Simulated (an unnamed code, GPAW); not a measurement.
# I/Ta(110): converging a work function, part 2 of 3

Aim: the settings at which the work function of I/Ta(110) stops moving.

GPAW 26.7.0 and the unnamed code; unnamed-code plane waves; slab in vacuum with a dipole correction, relaxation (the session's first sound run).

So far, upper work function (eV): step 2 (relaxing the atoms) 3.85.

### 3. Plane waves, PBE

The work function is the vacuum plateau of the electrostatic potential less the Fermi level; a dipole layer lets the two faces have plateaus of their own.

This step: GPAW, PAW setups; slab in vacuum (GPAW 26.7.0).

run.py

```python
import json
import numpy as np
from ase import Atoms
from gpaw import GPAW, PW

slab = Atoms(
    ['Ta', 'Ta', 'Ta', 'Ta', 'Ta', 'Ta', 'Ta', 'Ta', 'Ta', 'Ta', 'Ta', 'Ta', 'Ta', 'Ta', 'Ta', 'Ta', 'I'],
    positions=[
        [0.00000, 0.00000, 8.00000],
        [2.34052, 0.00000, 10.34052],
        [0.00000, 0.00000, 12.72375],
        [2.33534, -0.00000, 14.94280],
        [2.34052, 1.65500, 8.00000],
        [4.68105, 1.65500, 10.34052],
        [2.34052, 1.65500, 12.68400],
        [4.68105, 1.50029, 14.98322],
        [2.34052, -1.65500, 8.00000],
        [4.68105, -1.65500, 10.34052],
        [2.34052, -1.65500, 12.68400],
        [4.68105, -1.50029, 14.98322],
        [4.68105, 0.00000, 8.00000],
        [7.02157, 0.00000, 10.34052],
        [4.68105, 0.00000, 12.62214],
        [7.02675, -0.00000, 14.94280],
        [0.00000, 0.00000, 17.19466]],
    cell=[[4.68105, -3.31, 0.0], [4.68105, 3.31, 0.0], [0.0, 0.0, 25.81223]],
    pbc=[True, True, False])

slab.calc = GPAW(mode=PW(400), xc='PBE', kpts={'size': (6, 6, 1), 'gamma': True},
                 occupations={'name': 'fermi-dirac', 'width': 0.1}, nbands='140%',
                 convergence={'density': 1e-05}, maxiter=200,
                 poissonsolver={'dipolelayer': 'xy'},
                 symmetry={'tolerance': 1e-3}, txt='slab.txt')
result = {}
energy = slab.get_potential_energy()
fermi = slab.calc.get_fermi_level()
v = slab.calc.get_electrostatic_potential().mean((0, 1)) - fermi
n = slab.calc.get_pseudo_density().mean((0, 1))
L = slab.cell[2, 2]
z = np.arange(len(v)) * L / len(v)
low, high = slab.positions[:, 2].min(), slab.positions[:, 2].max()
below, above = np.interp([low - 5.8, high + 5.8], z, v)
slopes = [np.interp(x, z, np.gradient(v, z)) for x in (low - 5.8, high + 5.8)]
eps = np.array([[slab.calc.get_eigenvalues(k, s) for k in range(len(slab.calc.get_ibz_k_points()))]
                for s in range(slab.calc.get_number_of_spins())]) - fermi
top, bottom = eps[eps < 0].max(), eps[eps > 0].min()
dipole = slab.get_dipole_moment()[2]
print(f'energy {energy:.4f} eV, Fermi level {fermi:.4f} eV, dipole {dipole:.5f} e A')
print(f'potential 5.8 A off the faces, from the Fermi level: lower {below:.4f} eV, upper {above:.4f} eV')
print(f'slope of the potential there: lower {slopes[0]:.5f}, upper {slopes[1]:.5f} eV/A')
print(f'nearest levels on the mesh: {top:.4f} and {bottom:.4f} eV')
print('magnetic moment', round(slab.get_magnetic_moment(), 3))
result.update(energy=energy, fermi=fermi, dipole=dipole, below=below, above=above, slopes=slopes, edges=[top, bottom],
              z=z.tolist(), v=v.tolist(), n=n.tolist(), positions=slab.positions.tolist(),
              forces=slab.get_forces(apply_constraint=False).tolist(), moments=slab.get_magnetic_moments().tolist())
json.dump(result, open('result.json', 'w'))
```

The run is started by

```console
$ OMP_NUM_THREADS=1 OPENBLAS_NUM_THREADS=1 python run.py
```

The program printed:

```text
energy -152.4762 eV, Fermi level 2.1203 eV, dipole 0.16311 e A
potential 5.8 A off the faces, from the Fermi level: lower 4.7977 eV, upper 3.8446 eV
slope of the potential there: lower -0.00020, upper 0.00004 eV/A
nearest levels on the mesh: -0.0039 and 0.0118 eV
magnetic moment 0.0
```

Numbers from this step:

* dipole along the normal: 0.1631 e·Å
* levels nearest the Fermi level on the mesh: -0.003877, 0.01181 eV from the Fermi level
* upper work function: 3.845 eV
* lower work function: 4.798 eV

The electrostatic potential energy of an electron (without an applied field's), less the Fermi level, planar mean oscillates, so the rows of the table below give means over windows of 2.37 Å about each position, cut where the curve ends. Its maxima inside the range that stand out by 2 % of the span (Å: eV): 9.1: -1.30, 11.5: -1.30, 13.8: -1.88, 16.3: -0.116. Its minima: 8.0: -25.3, 10.3: -25.2, 12.7: -25.1, 14.9: -25.4, 17.2: -5.34.

Electrostatic potential energy of an electron (without an applied field's), less the Fermi level, planar mean against z; means over each step:

z (Å), electrostatic potential energy of an electron (without an applied field's), less the Fermi level, planar mean (eV) and a bar from the least value:
```
     1.19        4.8 ##############################
     3.56        4.8 ##############################
     5.93        3.2 ###########################
     8.29      -11.8 
    10.67      -11.6 
    13.04      -11.8 
    15.41      -11.4 #
    17.77       -0.3 #####################
    20.14        3.8 ############################
    22.52        3.8 ############################
    24.89        3.9 ############################
```

The pseudo valence density, planar mean oscillates, so the rows of the table below give means over windows of 2.37 Å about each position, cut where the curve ends. Its maxima inside the range that stand out by 2 % of the span (Å: e/Å³): 8.0: 1.51, 10.3: 1.50, 12.7: 1.50, 15.1: 1.47, 17.6: 0.124. Its minima: 9.2: 0.281, 11.6: 0.283, 13.8: 0.297, 17.2: 0.0655.

Table of pseudo valence density, planar mean by z; means over each step:

z (Å), pseudo valence density, planar mean (e/Å³) and a bar:
```
     1.19       0.00 
     3.56       0.00 
     5.93       0.04 ##
     8.29       0.70 #############################
    10.67       0.71 ##############################
    13.04       0.72 ##############################
    15.41       0.67 ############################
    17.77       0.08 ###
    20.14       0.00 
    22.52       0.00
```

Force by atom:

```csv
atom,x (eV/Å),y (eV/Å),z (eV/Å),size
Ta1,0.000,0.000,0.421,0.421
Ta2,0.004,0.000,-0.331,0.331
Ta3,0.000,0.000,0.006,0.006
Ta4,0.000,0.000,0.009,0.009
Ta5,0.000,0.000,0.367,0.367
Ta6,0.000,0.083,-0.449,0.456
Ta7,0.000,0.000,-0.010,0.010
Ta8,0.000,-0.010,-0.012,0.016
Ta9,0.000,0.000,0.367,0.367
Ta10,0.000,-0.083,-0.449,0.456
Ta11,0.000,0.000,-0.010,0.010
Ta12,0.000,0.010,-0.012,0.016
Ta13,0.000,0.000,0.350,0.350
Ta14,-0.004,0.000,-0.331,0.331
Ta15,0.000,0.000,0.004,0.004
Ta16,0.000,0.000,0.009,0.009
I17,0.000,0.000,0.066,0.066
```

The potential is flat to 2.0e-4 eV/Å where it is read, so the vacuum is wide enough. The geometry is the other program's minimum; here the largest force on a free atom is 0.066 eV/Å.

### 4. Cutoff 200

The cutoff limits how sharply the smooth valence waves can vary, which tells mostly near the atoms.

run.py, as its differences from that of step 3:

```diff
@@ -28,3 +28,3 @@
 
-slab.calc = GPAW(mode=PW(400), xc='PBE', kpts={'size': (6, 6, 1), 'gamma': True},
+slab.calc = GPAW(mode=PW(200), xc='PBE', kpts={'size': (6, 6, 1), 'gamma': True},
                  occupations={'name': 'fermi-dirac', 'width': 0.1}, nbands='140%',
```

The program printed:

```text
energy -146.0974 eV, Fermi level 2.1318 eV, dipole 0.16531 e A
potential 5.8 A off the faces, from the Fermi level: lower 4.8086 eV, upper 3.8488 eV
slope of the potential there: lower -0.00020, upper 0.00102 eV/A
nearest levels on the mesh: -0.0017 and 0.0097 eV
magnetic moment 0.0
```

The run finished. A setting was moved off its sound value on purpose, so it serves as a test and not as the result.

The fault put into the input: a cutoff under that of the base run: the energy of the cell lies 6.4 eV from the base value (ecut = 200).

The two runs compared:

```csv
quantity,this run,sound run,difference
dipole along the normal (e·Å),0.16531,0.16311,0.00221
upper work function (eV),3.8488,3.8446,0.00426
lower work function (eV),4.8086,4.7977,0.0110
```

### 5. Cutoff 300

The cutoff limits how sharply the smooth valence waves can vary, which tells mostly near the atoms.

run.py, as its differences from that of step 4:

```diff
@@ -28,3 +28,3 @@
 
-slab.calc = GPAW(mode=PW(200), xc='PBE', kpts={'size': (6, 6, 1), 'gamma': True},
+slab.calc = GPAW(mode=PW(300), xc='PBE', kpts={'size': (6, 6, 1), 'gamma': True},
                  occupations={'name': 'fermi-dirac', 'width': 0.1}, nbands='140%',
```

The program printed:

```text
energy -151.5054 eV, Fermi level 2.1226 eV, dipole 0.16362 e A
potential 5.8 A off the faces, from the Fermi level: lower 4.8014 eV, upper 3.8452 eV
slope of the potential there: lower -0.00026, upper 0.00014 eV/A
nearest levels on the mesh: -0.0035 and 0.0123 eV
magnetic moment 0.0
```

The run finished. A setting was moved off its sound value on purpose, so it serves as a test and not as the result.

The fault put into the input: a cutoff under that of the base run: the energy of the cell lies 0.97 eV from the base value (ecut = 300).

The two runs compared:

```csv
quantity,this run,sound run,difference
dipole along the normal (e·Å),0.16362,0.16311,5.1e-4
upper work function (eV),3.8452,3.8446,6.6e-4
lower work function (eV),4.8014,4.7977,0.00377
```

### 6. Cutoff 700: ecut = 700

The cutoff limits how sharply the smooth valence waves can vary, which tells mostly near the atoms.

run.py, as its differences from that of step 5:

```diff
@@ -28,3 +28,3 @@
 
-slab.calc = GPAW(mode=PW(300), xc='PBE', kpts={'size': (6, 6, 1), 'gamma': True},
+slab.calc = GPAW(mode=PW(700), xc='PBE', kpts={'size': (6, 6, 1), 'gamma': True},
                  occupations={'name': 'fermi-dirac', 'width': 0.1}, nbands='140%',
```

The program printed:

```text
energy -152.6221 eV, Fermi level 2.1202 eV, dipole 0.16308 e A
potential 5.8 A off the faces, from the Fermi level: lower 4.7978 eV, upper 3.8446 eV
slope of the potential there: lower -0.00020, upper 0.00000 eV/A
nearest levels on the mesh: -0.0039 and 0.0118 eV
magnetic moment 0.0
```

Numbers from this step:

```
levels nearest the Fermi level on the mesh : -0.003853, 0.01183 eV from the Fermi level
```

Electrostatic potential energy of an electron (without an applied field's), less the Fermi level, planar mean against z:

z (Å), electrostatic potential energy of an electron (without an applied field's), less the Fermi level, planar mean (eV) and a bar from the least value:
```
      0.0        4.3 ##############################
      0.5        4.8 ##############################
      1.0        4.8 ##############################
      1.5        4.8 ##############################
      2.0        4.8 ##############################
      2.5        4.8 ##############################
      3.0        4.8 ##############################
      3.5        4.8 ##############################
      4.0        4.8 ##############################
      4.5        4.8 ##############################
      5.0        4.7 ##############################
      5.5        4.6 ##############################
      6.0        4.1 #############################
      6.5        2.6 ############################
      7.0       -1.7 ########################
      7.5      -13.5 ############
      8.0      -25.3 
      8.5      -13.1 ############
      9.0       -2.1 #######################
      9.5       -4.1 #####################
     10.0      -18.4 #######
     10.5      -23.5 ##
     11.0       -8.2 #################
     11.5       -1.3 ########################
     12.0       -7.6 ##################
     12.5      -23.0 ##
     13.0      -19.0 ######
     13.5       -4.7 #####################
     14.0       -2.7 #######################
     14.5      -14.4 ###########
     15.0      -25.3 
     15.5      -12.5 #############
     16.0       -2.0 #######################
     16.5       -0.4 #########################
     17.0       -4.5 #####################
     17.5       -3.2 ######################
     18.0        1.7 ###########################
     18.5        3.3 #############################
     19.0        3.7 #############################
     19.5        3.8 #############################
     20.0        3.8 #############################
     20.5        3.8 #############################
     21.0        3.8 #############################
     21.5        3.8 #############################
     22.0        3.8 #############################
     22.5        3.8 #############################
     23.0        3.8 #############################
     23.5        3.8 #############################
     24.0        3.8 #############################
     24.5        3.8 #############################
     25.0        3.8 #############################
     25.5        3.9 #############################
```

The pseudo valence density, planar mean oscillates, so the rows of the table below give means over windows of 2.26 Å about each position, cut where the curve ends. Its maxima inside the range that stand out by 2 % of the span (Å: e/Å³): 8.1: 1.48, 10.3: 1.50, 12.7: 1.47, 15.0: 1.51, 17.7: 0.122. Its minima: 9.2: 0.278, 11.5: 0.278, 13.9: 0.297, 17.3: 0.0673.

Pseudo valence density, planar mean against z; means over each step:

```csv
z (Å),"pseudo valence density, planar mean (e/Å³)"
3.39,1.3e-4
5.65,0.0215
7.91,0.704
10.17,0.732
12.43,0.733
14.69,0.733
16.95,0.133
19.21,0.0123
21.47,1.5e-5
```

Force by atom:

```csv
atom,x (eV/Å),y (eV/Å),z (eV/Å),size
Ta1,0.000,0.000,0.421,0.421
Ta2,0.004,0.000,-0.331,0.331
Ta3,0.000,0.000,0.006,0.006
Ta4,0.000,0.000,0.009,0.009
Ta5,0.000,0.000,0.367,0.367
Ta6,0.000,0.083,-0.449,0.456
Ta7,0.000,0.000,-0.010,0.010
Ta8,0.000,-0.010,-0.012,0.016
Ta9,0.000,0.000,0.367,0.367
Ta10,0.000,-0.083,-0.449,0.456
Ta11,0.000,0.000,-0.010,0.010
Ta12,0.000,0.010,-0.012,0.016
Ta13,0.000,0.000,0.350,0.350
Ta14,-0.004,0.000,-0.331,0.331
Ta15,0.000,0.000,0.004,0.004
Ta16,0.000,0.000,0.009,0.009
I17,0.000,0.000,0.065,0.065
```

The upper face's work function is 3.845 eV, against 3.845 eV in the first plane-wave PBE run at this geometry.

### 7. K mesh 2×2

The mesh in the plane samples the bands: a metal's Fermi level needs it dense, and band edges must lie on it.

run.py, as its differences from that of step 6:

```diff
@@ -28,3 +28,3 @@
 
-slab.calc = GPAW(mode=PW(700), xc='PBE', kpts={'size': (6, 6, 1), 'gamma': True},
+slab.calc = GPAW(mode=PW(400), xc='PBE', kpts={'size': (2, 2, 1), 'gamma': True},
                  occupations={'name': 'fermi-dirac', 'width': 0.1}, nbands='140%',
```

The program printed:

```text
energy -152.2429 eV, Fermi level 2.1294 eV, dipole 0.18502 e A
potential 5.8 A off the faces, from the Fermi level: lower 4.8709 eV, upper 3.7899 eV
slope of the potential there: lower -0.00018, upper 0.00004 eV/A
nearest levels on the mesh: -0.0865 and 0.0654 eV
magnetic moment 0.0
```

The run finished with changed settings (kpts = [2, 2]); it serves as a test.

The two runs compared:

```csv
quantity,this run,sound run,difference
dipole along the normal (e·Å),0.18502,0.16311,0.0219
upper work function (eV),3.7899,3.8446,-0.0547
lower work function (eV),4.8709,4.7977,0.0733
```

The two runs differ clearly in the dipole along the normal: 0.185 e·Å against 0.163 e·Å.

### 8. K mesh 4×4

The mesh in the plane samples the bands: a metal's Fermi level needs it dense, and band edges must lie on it.

run.py, as its differences from that of step 7:

```diff
@@ -28,3 +28,3 @@
 
-slab.calc = GPAW(mode=PW(400), xc='PBE', kpts={'size': (2, 2, 1), 'gamma': True},
+slab.calc = GPAW(mode=PW(400), xc='PBE', kpts={'size': (4, 4, 1), 'gamma': True},
                  occupations={'name': 'fermi-dirac', 'width': 0.1}, nbands='140%',
```

The program printed:

```text
energy -152.5544 eV, Fermi level 2.1273 eV, dipole 0.16489 e A
potential 5.8 A off the faces, from the Fermi level: lower 4.7961 eV, upper 3.8327 eV
slope of the potential there: lower -0.00020, upper 0.00004 eV/A
nearest levels on the mesh: -0.0113 and 0.0176 eV
magnetic moment 0.0
```

The run finished with changed settings (kpts = [4, 4]); it serves as a test.

Side by side:

```csv
quantity,this run,sound run,difference
dipole along the normal (e·Å),0.16489,0.16311,0.00178
upper work function (eV),3.8327,3.8446,-0.0119
lower work function (eV),4.7961,4.7977,-0.00153
```

### 9. K mesh 9×9: kpts = [9, 9]

The mesh in the plane samples the bands: a metal's Fermi level needs it dense, and band edges must lie on it.

run.py, as its differences from that of step 8:

```diff
@@ -28,3 +28,3 @@
 
-slab.calc = GPAW(mode=PW(400), xc='PBE', kpts={'size': (4, 4, 1), 'gamma': True},
+slab.calc = GPAW(mode=PW(400), xc='PBE', kpts={'size': (9, 9, 1), 'gamma': True},
                  occupations={'name': 'fermi-dirac', 'width': 0.1}, nbands='140%',
```

The program printed:

```text
energy -152.5004 eV, Fermi level 2.1210 eV, dipole 0.16331 e A
potential 5.8 A off the faces, from the Fermi level: lower 4.7974 eV, upper 3.8432 eV
slope of the potential there: lower -0.00020, upper 0.00004 eV/A
nearest levels on the mesh: -0.0026 and 0.0012 eV
magnetic moment 0.0
```

This step gave:

* dipole along the normal: 0.1633 e·Å
* levels nearest the Fermi level on the mesh: -0.002593, 0.001150 eV from the Fermi level
* upper work function: 3.843 eV
* lower work function: 4.797 eV

The upper face's work function is 3.843 eV, against 3.845 eV in the first plane-wave PBE run at this geometry.

### 10. Scheme Fermi-Dirac, smearing 0.01

Smearing changes the occupations near the Fermi level, and with them the level itself. Smearing helps the SCF of a metal converge, but it blurs occupations at band edges near the Fermi level.

run.py, as its differences from that of step 9:

```diff
@@ -28,4 +28,4 @@
 
-slab.calc = GPAW(mode=PW(400), xc='PBE', kpts={'size': (9, 9, 1), 'gamma': True},
-                 occupations={'name': 'fermi-dirac', 'width': 0.1}, nbands='140%',
+slab.calc = GPAW(mode=PW(400), xc='PBE', kpts={'size': (6, 6, 1), 'gamma': True},
+                 occupations={'name': 'fermi-dirac', 'width': 0.01}, nbands='140%',
                  convergence={'density': 1e-05}, maxiter=200,
```

The program printed:

```text
energy -152.4697 eV, Fermi level 2.0952 eV, dipole 0.16457 e A
potential 5.8 A off the faces, from the Fermi level: lower 4.8295 eV, upper 3.8679 eV
slope of the potential there: lower -0.00019, upper 0.00004 eV/A
nearest levels on the mesh: -0.0043 and 0.0077 eV
magnetic moment 0.0
```

Numbers from this step:

```yaml
dipole_along_the_normal: 0.1646 e·Å
levels_nearest_the_fermi_level_on_the_mesh: -0.004287, 0.007729 eV from the Fermi level
upper_work_function: 3.868 eV
lower_work_function: 4.829 eV
```

The electrostatic potential energy of an electron (without an applied field's), less the Fermi level, planar mean oscillates, so the rows of the table below give means over windows of 2.37 Å about each position, cut where the curve ends. Its maxima inside the range that stand out by 2 % of the span (Å: eV): 9.1: -1.28, 11.5: -1.25, 13.8: -1.85, 16.3: -0.0906. Its minima: 8.0: -25.3, 10.3: -25.2, 12.7: -25.1, 14.9: -25.4, 17.2: -5.32.

Table of electrostatic potential energy of an electron (without an applied field's), less the Fermi level, planar mean by z; means over each step:

```csv
z (Å),"electrostatic potential energy of an electron (without an applied field's), less the Fermi level, planar mean (eV)"
1.19,4.79
3.56,4.82
5.93,3.24
8.29,-11.8
10.67,-11.6
13.04,-11.8
15.41,-11.4
17.77,-0.276
20.14,3.85
22.52,3.87
24.89,3.89
```

The upper face's work function is 3.868 eV, against 3.845 eV in the first plane-wave PBE run at this geometry.

### 11. All levels side by side

Results by setting:

```csv
no.,run,upper work function (eV),lower work function (eV)
1,pw,3.845,4.798
2,cutoff 700,3.845,4.798
3,k mesh 9×9,3.843,4.797
4,"scheme Fermi-Dirac, smearing 0.01",3.868,4.829
```

[end of part 2 of 3]

[Logs are printed without paths, hosts, clocks, repeated set-up lines and the standing remarks that a program may print on its own settings, such as how far it seeks lower states.]

[Hosts, paths, dates, database ids (printed as entryN), source tags and the programs' standing remarks are cut or masked in the printed files.]
